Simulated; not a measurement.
Computed results, one entry a study.

```yaml
crystal:
  lattice:
    - [3.383, 0.0, 0.0]
    - [-1.6915, 2.929763941, 0.0]
    - [0.0, 0.0, 14.65]
  atoms:
    - { symbol: Sn, position: [0.666666667, 0.333333333, 0.25] }
    - { symbol: Sn, position: [0.333333333, 0.666666667, 0.75] }
    - { symbol: Zr, position: [0.666666667, 0.333333333, 0.9109] }
    - { symbol: Zr, position: [0.666666667, 0.333333333, 0.5891] }
    - { symbol: Zr, position: [0.333333333, 0.666666667, 0.4109] }
    - { symbol: Zr, position: [0.333333333, 0.666666667, 0.0891] }
    - { symbol: B, position: [0.0, 0.0, 0.5] }
    - { symbol: B, position: [0.0, 0.0, 0.0] }
kpoints:
  mp_grid: { grid: [9, 9, 2] }
scf:
  occupations: { method: fermi_dirac, width: 0.05 }
hamiltonian:
  xc: pbe
  pseudopotentials: { kind: paw, paw: { folder: soft_1 } }
relax:
  f_tol: 0.015
  max_steps: 70
  cell: {}
output:
  forces: true
  stress: true
# title: Zr2SnB: relaxing a made-up structure
# method: DFT, PBE, plane-wave PAW, files of the set soft_1, scalar-relativistic, no spin, cell and ions relaxed at zero pressure; PAW set soft_1
# program: unnamed code
# settings: cutoff 420 eV, 9×9×2 k-mesh, Fermi-Dirac occupations, smearing width 0.05 eV, PAW set soft 1
# cost: 1 run, 12 s in all on 4 threads of AMD EPYC 7B13 (Zen 3), shared host (the runs of this entry)
# space group, relaxed: P6_3/mmc
# conventional cell: a = 3.476, b = 3.476, c = 14.898 Å; α = 90.0°, β = 90.0°, γ = 120.0°
# volume per atom: 19.49 Å³ (guess 18.15)
```

[Logs are printed without paths, hosts, clocks, repeated set-up lines and the standing remarks that a program may print on its own settings, such as how far it seeks lower states.]

[Hosts, paths, dates, database ids (printed as entryN), source tags and the programs' standing remarks are cut or masked in the printed files.]
